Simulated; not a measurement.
# LiBr (model cell, started as zinc blende): phonon inputs changed, part 2 of 2

Aim: a phonon run on LiBr (model cell, started as zinc blende) at the usual settings, then tests of other inputs against it.

DFT PBEsol, scalar-relativistic, plane waves, PAW; PAW set soft_1.

So far, highest frequency on the path or at a solved wavevector (cm⁻¹): step 3 (the dispersion) 377.

The structure was built from a prototype and need not be the compound's stable phase.

### Step 4. Test: the unrelaxed cell

The change under test: the unrelaxed cell. Away from rest the second derivatives are not those of a minimum. Against the base run the input also has a 2×2×2 q mesh, its own field response in place of the typed tensors and a cap on SCF iterations.

input.yaml

```yaml
crystal:
  lattice:
    - [0.0, 2.95234, 2.95234]
    - [2.95234, 0.0, 2.95234]
    - [2.95234, 2.95234, 0.0]
  atoms:
    - { symbol: Li, position: [0.0, 0.0, 0.0] }
    - { symbol: Br, position: [0.25, 0.25, 0.25] }
kpoints:
  mp_grid: { grid: [8, 8, 8] }
hamiltonian:
  xc: pbesol
  pseudopotentials: { kind: paw, paw: { folder: soft_1 }, xc_functional: pbe }
scf:
  occupations: { method: fixed }
  max_iter: 90
output:
  eigenvalues: true
phonons:
  method: dfpt
  dielectric: true
  rigid_motions: translations
  qmesh: [2, 2, 2]
  temperatures: { t_max: 1000, t_step: 50 }
  qpath:
    path:
      - [[0.0, 0.0, 0.0], [-0.5, -0.5, 0.0], [-0.375, -0.375, 0.25]]
      - [[-0.375, 0.0, 0.375], [0.0, 0.0, 0.0], [0.0, 0.0, 0.5], [-0.5, -0.25, 0.25], [-0.5, -0.5, 0.0]]
    npoints: 10
```

Command:

```sh
dft run input.yaml --threads 4 --pin off --max-ram 10240MiB --backend cpu --events-out ev --progress --plain --runs-dir out
```

Numbers of over 12 decimals in the logs are rounded to 6 here.

The program printed:

```text
[...]
Crystal: 2 atoms, lattice volume = 51.467 Å³
Basis set: ecut = 420 eV, 965 PW (Γ), exchange–correlation on 60×60×60 points (8 copies of the dense FFT grid, shifted against one another)
Bands: 9, of which v1, the nominal top of the filled ones, is band 5 counted from 1 (4 counted from 0)
Symmetry: 24 space group operations
k-points: 95 of 512 (irreducible under 4 space group operations, time reversal used)
[...]
SCF iter   1: F=—  HF=-2942.611090 eV  |F-HF|=—  |Δ(HF+E_count)|=         —  Δρ=2.41e-2  dr2=3.06e-1  ethr=3.10e-3  ⟨swp⟩=5.0  Hψ=4962  notcnv=0  defer=51
[...]
SCF iter   7: F=-2942.556789 eV  HF=-2942.556789 eV  |F-HF|=1.26e-10  |Δ(HF+E_count)|=   3.48e-8  Δρ=4.41e-7  dr2=6.58e-11  ethr=1.00e-12  ⟨swp⟩=7.9  Hψ=6154  notcnv=0
SCF 1 converged in 7 iterations: F = -2942.556789 eV  dr2 = 6.58e-11
[...]
SCF converged after 7 iterations
Free energy (F): -2942.556789 eV
[...]
Internal energy: -2942.556789 eV  (E = F + TS)
E sigma→0 (E₀):  -2942.556789 eV
Fermi energy:    -0.069806 eV
[...]
--- Band table (eV; the first three rows and the last of 95) ---
[...]
ASR residual: 2.537e-4 → 0.000e0 eV/Å²; symmetrization residual: 6.463e-7 eV/Å²
  ASR residual per site (eV/Å²): 1.25e-6 2.54e-4
  Γ frequencies (cm⁻¹): 0.00 0.00 0.00 265.88 265.88 265.88
  ε∞ (high-frequency dielectric tensor):
        2.775015     0.000000    -0.000000
       -0.000000     2.775015     0.000000
       -0.000000    -0.000000     2.775015
  ε⁰ (static dielectric tensor: ions relaxed, cell fixed):
        5.037955     0.000000     0.000000
        0.000000     5.037955    -0.000000
        0.000000    -0.000000     5.037955
  ε⁰ − ε∞ (ionic part):
        2.262940     0.000000     0.000000
        0.000000     2.262940    -0.000000
        0.000000    -0.000000     2.262940
[...]
Born effective charges Z* (e; rows j = field, columns β = displacement):
    site 0:
         1.03366   -0.00000    0.00000
         0.00000    1.03366    0.00000
         0.00000   -0.00000    1.03366
    site 1:
        -1.03366    0.00000   -0.00000
        -0.00000   -1.03366   -0.00000
        -0.00000    0.00000   -1.03366
  Z* charge neutrality: 1.012e-5 e pre-enforcement
[...]
optical modes at Γ without the LO–TO term, one row a degenerate level:
      ω (cm⁻¹)  modes    IR ((D/Å)²/amu)
        265.88      3            11.5810
  optical modes at Γ + LO–TO along q̂ = [1.0000, 0.0000, 0.0000]:
      ω (cm⁻¹)  modes    IR ((D/Å)²/amu)
        265.88      2             7.7207
        358.25      1             3.8603
  optical modes at Γ + LO–TO along q̂ = [0.0000, 1.0000, 0.0000]:
      ω (cm⁻¹)  modes    IR ((D/Å)²/amu)
        265.88      2             7.7207
        358.25      1             3.8603
  optical modes at Γ + LO–TO along q̂ = [0.0000, 0.0000, 1.0000]:
      ω (cm⁻¹)  modes    IR ((D/Å)²/amu)
        265.88      2             7.7207
        358.25      1             3.8603
--- Phonons (arbitrary-q DFPT): 3 irreducible q on the 2×2×2 mesh ---
[...]
interpolated dispersion: 63 rows × 6 modes
[...]
```

Elapsed: 10 s, on 4 threads of Arm Neoverse V2, shared host; peak memory 0.49 GiB; 38 s of CPU time.

The run finished. A setting was moved off its sound value on purpose, so it serves as a test and not as the result.

The fault put into the input: phonons at the unrelaxed input cell.

### Step 5. Test: Gaussian smearing 0.01 eV

The change under test: Gaussian smearing 0.01 eV. Smearing changes how the states near the Fermi level or the gap screen a displacement. Against the base run the input also has a 2×2×2 q mesh and no typed dielectric and Born tensors.

input.yaml, the sections that differ from step 4:

```yaml
crystal:
  lattice:
    - [0.0, 2.9039360575, 2.9039360575]
    - [2.9039360575, 0.0, 2.9039360575]
    - [2.9039360575, 2.9039360575, 0.0]
  atoms:
    - { symbol: Li, position: [0.0, 0.0, 0.0] }
    - { symbol: Br, position: [0.25, 0.25, 0.25] }
scf:
  occupations: { method: gaussian, width: 0.01 }
phonons:
  method: dfpt
  qmesh: [2, 2, 2]
  temperatures: { t_max: 1000, t_step: 50 }
  qpath:
    path:
      - [[0.0, 0.0, 0.0], [-0.5, -0.5, 0.0], [-0.375, -0.375, 0.25]]
      - [[-0.375, 0.0, 0.375], [0.0, 0.0, 0.0], [0.0, 0.0, 0.5], [-0.5, -0.25, 0.25], [-0.5, -0.5, 0.0]]
    npoints: 10
# kpoints, hamiltonian, output: as in step 4
```

The program printed:

```text
[...]
Crystal: 2 atoms, lattice volume = 48.977 Å³
Basis set: ecut = 420 eV, 941 PW (Γ), exchange–correlation on 60×60×60 points (8 copies of the dense FFT grid, shifted against one another)
Bands: 9, of which v1, the nominal top of the filled ones, is band 5 counted from 1 (4 counted from 0)
Symmetry: 24 space group operations
k-points: 29 of 512 (time reversal used)
[...]
SCF iter   1: F=—  HF=-2942.632039 eV  |F-HF|=—  |Δ(HF+E_count)|=         —  Δρ=2.51e-2  dr2=3.20e-1  ethr=3.10e-3  ⟨swp⟩=6.9  Hψ=1795  notcnv=0
[...]
SCF iter   8: F=-2942.564299 eV  HF=-2942.564299 eV  |F-HF|=5.46e-12  |Δ(HF+E_count)|=  1.39e-10  Δρ=8.09e-8  dr2=2.34e-12  ethr=1.00e-12  ⟨swp⟩=6.0  Hψ=1055  notcnv=0
SCF 1 converged in 8 iterations: F = -2942.564299 eV  dr2 = 2.34e-12
[...]
iter 1 solved again at ethr=2.07e-5 eV; its pass at ethr=3.10e-3 eV (dr2=2.07e-3 eV) is discarded
SCF iter   1: F=—  HF=-2942.564297 eV  |F-HF|=—  |Δ(HF+E_count)|=         —  Δρ=5.09e-6  dr2=4.64e-9  ethr=2.07e-5  ⟨swp⟩=2.0  Hψ=2459  notcnv=0
eigensolver tolerance schedule: the retry pair's looser diagonalisation over-reported the residual by 446714.74 of it (diagonalisation noise at an unbounded share of the residual, at the tolerance the schedule requests for it); recorded, not acted on — ethr = c·dr2/N_el stays at c = 1.0e-1
[...]
SCF iter   2: F=—  HF=-2942.564299 eV  |F-HF|=—  |Δ(HF+E_count)|=   1.81e-6  Δρ=2.75e-6  dr2=1.66e-9  ethr=4.64e-11  ⟨swp⟩=3.7  Hψ=586  notcnv=0
[...]
SCF iter   7: F=-2942.564299 eV  HF=-2942.564299 eV  |F-HF|=2.27e-12  |Δ(HF+E_count)|=  9.09e-13  Δρ=2.28e-7  dr2=9.71e-12  ethr=1.00e-12  ⟨swp⟩=2.0  Hψ=430  notcnv=0
SCF 2 converged in 7 iterations: F = -2942.564299 eV  dr2 = 9.71e-12
k-points: 95 of 512 (irreducible under 4 space group operations, time reversal used)
[...]
SCF iter   4: F=-2942.564299 eV  HF=-2942.564299 eV  |F-HF|=9.09e-12  |Δ(HF+E_count)|=  5.91e-12  Δρ=7.31e-7  dr2=8.84e-11  ethr=1.00e-12  ⟨swp⟩=3.8  Hψ=2943  notcnv=0
SCF 3 converged in 4 iterations: F = -2942.564299 eV  dr2 = 8.84e-11
[...]
SCF converged after 8 iterations
Free energy (F): -2942.564299 eV
[...]
Internal energy: -2942.564299 eV  (E = F + TS)
E sigma→0 (E₀):  -2942.564299 eV
Fermi energy:    2.694241 eV
[...]
--- Band table (eV; the first three rows and the last of 29) ---
[...]
ASR residual: 2.343e-5 → 0.000e0 eV/Å²; symmetrization residual: 5.666e-7 eV/Å²
  ASR residual per site (eV/Å²): 2.34e-5 5.58e-6
  Γ frequencies (cm⁻¹): 0.00 0.00 0.00 291.37 291.37 291.37
  Unit cell's response to a homogeneous field, on a k mesh of 8×8×8: 1 representative field direction (Σ response iterations 7)
  ε∞ (high-frequency dielectric tensor):
        2.839981     0.000000     0.000000
       -0.000000     2.839981     0.000000
        0.000000    -0.000000     2.839981
  ε⁰ (static dielectric tensor): not given — the deck does not say what the cell's rigid motions are, and on a molecule in a box or a wire the rigid rotations would enter the sum over the modes at Γ. For a crystal or a slab, whose only rigid motions are the translations, set phonons.rigid_motions: translations.
  Born effective charges Z* (e; rows j = field, columns β = displacement):
    site 0:
         1.01744   -0.00000    0.00000
         0.00000    1.01744   -0.00000
         0.00000   -0.00000    1.01744
    site 1:
        -1.01744    0.00000   -0.00000
        -0.00000   -1.01744    0.00000
        -0.00000    0.00000   -1.01744
  Z* charge neutrality: 1.371e-5 e pre-enforcement
[...]
optical modes at Γ without the LO–TO term, one row a degenerate level:
      ω (cm⁻¹)  modes    IR ((D/Å)²/amu)
        291.37      3            11.2204
  optical modes at Γ + LO–TO along q̂ = [1.0000, 0.0000, 0.0000]:
      ω (cm⁻¹)  modes    IR ((D/Å)²/amu)
        291.37      2             7.4803
        377.15      1             3.7401
  optical modes at Γ + LO–TO along q̂ = [0.0000, 1.0000, 0.0000]:
      ω (cm⁻¹)  modes    IR ((D/Å)²/amu)
        291.37      2             7.4803
        377.15      1             3.7401
  optical modes at Γ + LO–TO along q̂ = [0.0000, 0.0000, 1.0000]:
      ω (cm⁻¹)  modes    IR ((D/Å)²/amu)
        291.37      2             7.4803
        377.15      1             3.7401
--- Phonons (arbitrary-q DFPT): 3 irreducible q on the 2×2×2 mesh ---
[...]
interpolated dispersion: 63 rows × 6 modes
[...]
```

The job ended after 10 s (4 threads; peak memory 0.45 GiB; 38 s of CPU time).

This step gave:

- sum-rule residual before enforcement: 2.34e-5 eV/Å²
- miss of the charge sum rule: 1.37e-5 e
- highest frequency on the path or at a solved wavevector: 377.2 cm⁻¹
- mean frequency: 190.6 cm⁻¹
- Debye temperature (second moment): 424 K
- logarithmic mean frequency: 140.1 cm⁻¹
- lowest mode on the q mesh (acoustic modes at Γ apart): 39.71 cm⁻¹
- zero-point energy per atom: 35.45 meV
- heat capacity at 300 K: 22.70 J/(mol atoms K)
- vibrational entropy at 300 K: 36.03 J/(mol atoms K)

Frequencies (cm⁻¹) solved at each irreducible wavevector; negative means imaginary. Frequencies by wavevector, by row:

| q in reciprocal lattice units | star | mode 1 | mode 2 | mode 3 | mode 4 | mode 5 | mode 6 |
| --- | --- | --- | --- | --- | --- | --- | --- |
| 0 0 0 | 1 | 0 | 0 | 0 | 291.4 | 291.4 | 291.4 |
| 0 0 -0.5 | 4 | 39.7 | 39.7 | 112 | 289.9 | 289.9 | 353.3 |
| 0 -0.5 -0.5 | 3 | 60.6 | 60.6 | 111.6 | 284.9 | 284.9 | 369.1 |

Without the LO-TO term. Patterns of degenerate modes are one choice out of their space. Modes at Γ, with each element's share of the kinetic energy:

```
mode  frequency (cm⁻¹)  symmetry  Li %  Br %
   1               0.0  acoustic     8    92
   2               0.0  acoustic     8    92
   3               0.0  acoustic     8    92
   4             291.4        T2    92     8
   5             291.4        T2    92     8
   6             291.4        T2    92     8
```

With Gaussian smearing 0.01 eV the modes at Γ move by less than 0.1 cm⁻¹. The gap is many times the width, so the smearing changes the occupations by next to nothing.

### Step 6. Test: quadrupoles on

The change under test: quadrupoles on. Quadrupoles are the next order of the long-range response. Against the base run the input also has its own field response in place of the typed tensors and no q mesh.

input.yaml, the sections that differ from step 5:

```yaml
scf:
  occupations: { method: fixed }
phonons:
  method: dfpt
  dielectric: true
  rigid_motions: translations
  dynamical_quadrupoles: true
# crystal, kpoints, hamiltonian, output: as in step 5
```

The program printed:

```text
[...]
Crystal: 2 atoms, lattice volume = 48.977 Å³
Basis set: ecut = 420 eV, 941 PW (Γ), exchange–correlation on 60×60×60 points (8 copies of the dense FFT grid, shifted against one another)
Bands: 9, of which v1, the nominal top of the filled ones, is band 5 counted from 1 (4 counted from 0)
Symmetry: 24 space group operations
k-points: 95 of 512 (irreducible under 4 space group operations, time reversal used)
[...]
SCF iter   1: F=—  HF=-2942.632044 eV  |F-HF|=—  |Δ(HF+E_count)|=         —  Δρ=2.51e-2  dr2=3.21e-1  ethr=3.10e-3  ⟨swp⟩=4.9  Hψ=4990  notcnv=0  defer=49
[...]
SCF iter   7: F=-2942.564299 eV  HF=-2942.564299 eV  |F-HF|=1.26e-10  |Δ(HF+E_count)|=   4.05e-8  Δρ=4.28e-7  dr2=7.83e-11  ethr=1.00e-12  ⟨swp⟩=8.0  Hψ=6050  notcnv=0
SCF 1 converged in 7 iterations: F = -2942.564299 eV  dr2 = 7.83e-11
[...]
phonons.dynamical_quadrupoles, q = [0.0167, 0.0273, 0.0231]: solved on the whole k mesh, with every displacement of the atoms that it solves, because it does not carry the k mesh onto itself
[...]
SCF converged after 7 iterations
Free energy (F): -2942.564299 eV
[...]
Internal energy: -2942.564299 eV  (E = F + TS)
E sigma→0 (E₀):  -2942.564299 eV
Fermi energy:    0.267194 eV
[...]
--- Band table (eV; the first three rows and the last of 95) ---
[...]
ASR residual: 2.313e-5 → 0.000e0 eV/Å²; symmetrization residual: 1.588e-6 eV/Å²
  ASR residual per site (eV/Å²): 1.47e-5 2.31e-5
  Γ frequencies (cm⁻¹): 0.00 0.00 0.00 291.37 291.37 291.37
  ε∞ (high-frequency dielectric tensor):
        2.839986     0.000000    -0.000000
       -0.000000     2.839986     0.000000
        0.000000    -0.000000     2.839986
  ε⁰ (static dielectric tensor: ions relaxed, cell fixed):
        4.758572     0.000000     0.000000
        0.000000     4.758572     0.000000
        0.000000     0.000000     4.758572
  ε⁰ − ε∞ (ionic part):
        1.918587     0.000000     0.000000
        0.000000     1.918587     0.000000
        0.000000     0.000000     1.918587
[...]
Born effective charges Z* (e; rows j = field, columns β = displacement):
    site 0:
         1.01744   -0.00000    0.00000
         0.00000    1.01744   -0.00000
         0.00000    0.00000    1.01744
    site 1:
        -1.01744    0.00000   -0.00000
        -0.00000   -1.01744    0.00000
        -0.00000   -0.00000   -1.01744
  Z* charge neutrality: 1.038e-5 e pre-enforcement
[...]
optical modes at Γ without the LO–TO term, one row a degenerate level:
      ω (cm⁻¹)  modes    IR ((D/Å)²/amu)
        291.37      3            11.2204
  optical modes at Γ + LO–TO along q̂ = [1.0000, 0.0000, 0.0000]:
      ω (cm⁻¹)  modes    IR ((D/Å)²/amu)
        291.37      2             7.4803
        377.15      1             3.7401
  optical modes at Γ + LO–TO along q̂ = [0.0000, 1.0000, 0.0000]:
      ω (cm⁻¹)  modes    IR ((D/Å)²/amu)
        291.37      2             7.4803
        377.15      1             3.7401
  optical modes at Γ + LO–TO along q̂ = [0.0000, 0.0000, 1.0000]:
      ω (cm⁻¹)  modes    IR ((D/Å)²/amu)
        291.37      2             7.4803
        377.15      1             3.7401
  Dynamical quadrupoles Q (e·Å), at zero macroscopic field:
    site 0          xx        yy        zz        yz        xz        xy
      x        -0.0000   -0.0000   -0.0000    1.2417   -0.0000    0.0000
      y         0.0000    0.0000    0.0000    0.0000    1.2417   -0.0000
      z        -0.0000   -0.0000    0.0000    0.0000    0.0000    1.2417
    site 1          xx        yy        zz        yz        xz        xy
      x        -0.0000   -0.0000   -0.0000    0.0619   -0.0000    0.0000
      y         0.0000    0.0000    0.0000    0.0000    0.0619   -0.0000
      z        -0.0000   -0.0000    0.0000    0.0000    0.0000    0.0619
  Q's dependence on the step in q: 2.06e-4 e·Å; a scale of what the loops' stops leave: 1.41e-4 e·Å; fit residual: 2.81e-6 e·Å
  Born charges from the same solves miss those of the field response on the same k-mesh (before the sum rule is enforced) by 5.00e-5 e
  Clamped-ion proper piezoelectric tensor, from the sum of Q over the cell (C/m²):
                    xx        yy        zz        yz        xz        xy
      x        0.00000  -0.00000  -0.00000  -0.21323   0.00000  -0.00000
      y       -0.00000   0.00000  -0.00000   0.00000  -0.21323   0.00000
      z        0.00000  -0.00000   0.00000  -0.00000   0.00000  -0.21323
```

Run time: 1.8 min. Hardware: 4 threads; peak memory 2.4 GiB.

Numbers from this step:

- sum-rule residual before enforcement: 2.31e-5 eV/Å²
- miss of the charge sum rule: 1.04e-5 e

Without the LO-TO term. Patterns of degenerate modes are one choice out of their space. The modes at Γ (shares of kinetic energy by element, %):

```csv
mode,frequency (cm⁻¹),symmetry,Li %,Br %
1,0.0,acoustic,8,92
2,0.0,acoustic,8,92
3,0.0,acoustic,8,92
4,291.4,T2,92,8
5,291.4,T2,92,8
6,291.4,T2,92,8
```

With quadrupoles on the modes at Γ move by less than 0.1 cm⁻¹.

### Step 7. What came out

```yaml
highest_optical_mode_at_the_zone_centre_no_lo_to_term_base: 291 cm⁻¹
lowest_optical_zone_centre_mode_base: 291 cm⁻¹
highest_optical_mode_at_the_zone_centre_no_lo_to_term_gaussian_smearing_0p01_ev: 291 cm⁻¹
lowest_optical_zone_centre_mode_gaussian_smearing_0p01_ev: 291 cm⁻¹
highest_optical_mode_at_the_zone_centre_no_lo_to_term_quadrupoles_on: 291 cm⁻¹
lowest_optical_zone_centre_mode_quadrupoles_on: 291 cm⁻¹
```

Of the tests that ran, the largest move (25.5 cm⁻¹) comes with the unrelaxed cell. With the unrelaxed cell the modes at Γ move by up to 25.5 cm⁻¹, and the result is not to be trusted. With Gaussian smearing 0.01 eV the modes at Γ move by less than 0.1 cm⁻¹. The gap is many times the width, so the smearing changes the occupations by next to nothing. With quadrupoles on the modes at Γ move by less than 0.1 cm⁻¹. The program warns that the interpolation holds no quadrupole term, so branches close to Γ can be off in this crystal. The PAW files were made for PBE and serve the other functionals too. The starting cell was built on a prototype and not taken from a measurement, so the phase need not exist. These are harmonic frequencies at zero temperature: anharmonic shifts, linewidths and thermal expansion are left out.

[Logs are printed without paths, hosts, clocks, repeated set-up lines and the standing remarks that a program may print on its own settings, such as how far it seeks lower states.]

[Hosts, paths, dates, database ids (printed as entryN), source tags and the programs' standing remarks are cut or masked in the printed files.]
